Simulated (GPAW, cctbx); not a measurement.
## CrB2: what bonding does to one electron reflection, worked out

CrB2, P6/mmm (no. 191), a = 2.9715 Å, b = 2.9715 Å, c = 3.0286 Å, α = 90.00°, β = 90.00°, γ = 120.00°.

| atom | mult. | x | y | z |
| --- | --- | --- | --- | --- |
| Cr1 | 1 | 0 | 0 | 0 |
| B1 | 2 | 1/3 | 2/3 | 1/2 |

The structure was built from the AlB2 structure type, with a starting volume within about 10 % of a database entry's, and then relaxed; it need not be the stable form.

A DFT run (GPAW, PBE, 550 eV, 9×9×8 k-points (along the axes of the calculation cell), Fermi–Dirac width 0.1 eV, spin-polarised) gives the static X-ray structure factor of 001 as 12.575 e for the conventional cell; superposed free atoms give 13.150 e. **Problem.** Find the Fourier component V of the crystal potential and the two-beam extinction distance at 120 kV in both cases.

## 1. Geometry

The cell volume is Ω = 23.16 Å³ and d(001) = 3.0286 Å, so g = 1/d = 0.3302 Å⁻¹.

## 2. The nuclei

Electrons feel nuclei as well as electrons, so the nuclear charges are summed with the same phases.

Phase sums Σ exp(2πi h·x), turned so that the total is real and positive: Cr +1.000, B -2.000. Then F_Z = 24 × (+1.000) + 5 × (-2.000) = 14.00 e. The electron term has the same sign for this reflection.

## 3. Mott–Bethe

Poisson's equation, term by term, gives V = (e/4πε₀)(F_Z − F)/(πΩg²), with e/4πε₀ = 14.3996 V Å.

The prefactor is 14.3996 × 3.0286²/(π × 23.16) = 1.81542 V per electron. Free atoms: (14.00 − 13.150) × 1.81542 = 1.543 V. Crystal: (14.00 − 12.575) × 1.81542 = 2.587 V. F changes by -4.37 % and V by +67.6 %: the same 0.58 e is measured against F_Z − F = 0.8 e in place of F = 13.2 e.

## 4. Extinction distance

In the two-beam case ξ = 1/(λU) with U = 2γm₀eV/h², that is ξ = 150.41 V Å²/(γλV).

At 120 kV, λ = 0.03349 Å and γ = 1.2348. Free atoms: ξ = 2357 Å. Crystal: ξ = 1406 Å. The thickness fringes go as sin²(πt/ξ), so the two patterns slip by a quarter of a period when t|1/ξ₁ − 1/ξ₀| = 1/4, at t ≈ 87 nm. Thermal motion, absorption and many-beam coupling, left out here, change a real pattern.

## 5. Answer

V(001) is 2.59 V against 1.54 V, and ξ is 1406 against 2357 Å. Limits: static atoms, two beams; a ferromagnetic start is the only order tried, and the real ground state may be antiferromagnetic or insulating.

Measured cost of the runs behind these results (CrB2), on shared hosts:

| program | run | level | atoms | k-mesh | cutoff | hardware | wall time |
| --- | --- | --- | --- | --- | --- | --- | --- |
| GPAW | relaxation | PBE, spin-polarised | 3 | 7×7×6 | 670 eV | 4 MPI ranks of Arm Neoverse V1 | 33 s |
| GPAW | SCF and density | PBE, spin-polarised | 3 | 9×9×8 | 550 eV | 4 MPI ranks of Arm Neoverse V1 | 14 s |
| cctbx | structure factors | – | – | – | – | 1 thread of Arm Neoverse V1 | 0.28 s |

Each time is that of one step. Some steps read the files of earlier runs, which need not all be listed here.
